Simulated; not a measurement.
# The potential step between two gates: In2S2 bilayer, AB

Two oppositely charged gates put a neutral stack in a displacement field D. The voltage between them is D/ε₀ times an electrical distance, shorter than the real one because the stack screens.

Set-up. Plane waves with PAW datasets (the program's set soft_2), PBE-D3(BJ); isolated slab, charged sheets 5 Å from the outer atoms behind model barriers, atoms held. Voltages count from the uncharged case.

| run | D/ε₀ (V/nm) | step in an electron's potential, upper less lower gate (eV) |
| --- | --- | --- |
| run 1 | −1.810 | −1.736 |
| run 2 | 0.000 | 0.000 |
| run 3 | 0.905 | 0.868 |
| run 4 | 1.810 | 1.736 |
| run 5 | 2.714 | 2.603 |
| run 6 | 3.619 | ? |

Q: Estimate the withheld value from the rows shown.

A least-squares line through the 5 rows shown has slope 0.9591 and intercept 0.0000; no row lies more than 0.001 eV off it. The size of the slope, 0.959 nm, is the electrical distance; the sheets are 2.323 nm apart, and screening reaches beyond the outer atoms. At 3.619 it gives 0.9591 × 3.619 + 0.0000 = 3.471 eV, beyond the rows fitted. Rounding and scatter of the rows alone allow about ±0.001 eV there.

The run itself gives 3.469 eV: a miss of −0.002 eV, or 0.1 % of the value. Screening stays linear to within 1 % over this range.

Caveats: The gates are model sheets, not atoms.

Wall times in the study that this comes from, which may hold more runs than are used here (PBE-D3(BJ), InS, 8 atoms, cutoff 420 eV), all on 4 threads of Arm Neoverse V1, shared host:

| run | k-mesh | runs | wall time |
| --- | --- | --- | --- |
| cell relaxation | 12×12×1 | 1 | 2.3 min |
| SCF, bands and DOS | 24×24×1 | 3 | 2.3 to 2.5 min each |
| SCF and bands | 24×24×1 | 3 | 2.4 to 2.5 min each |
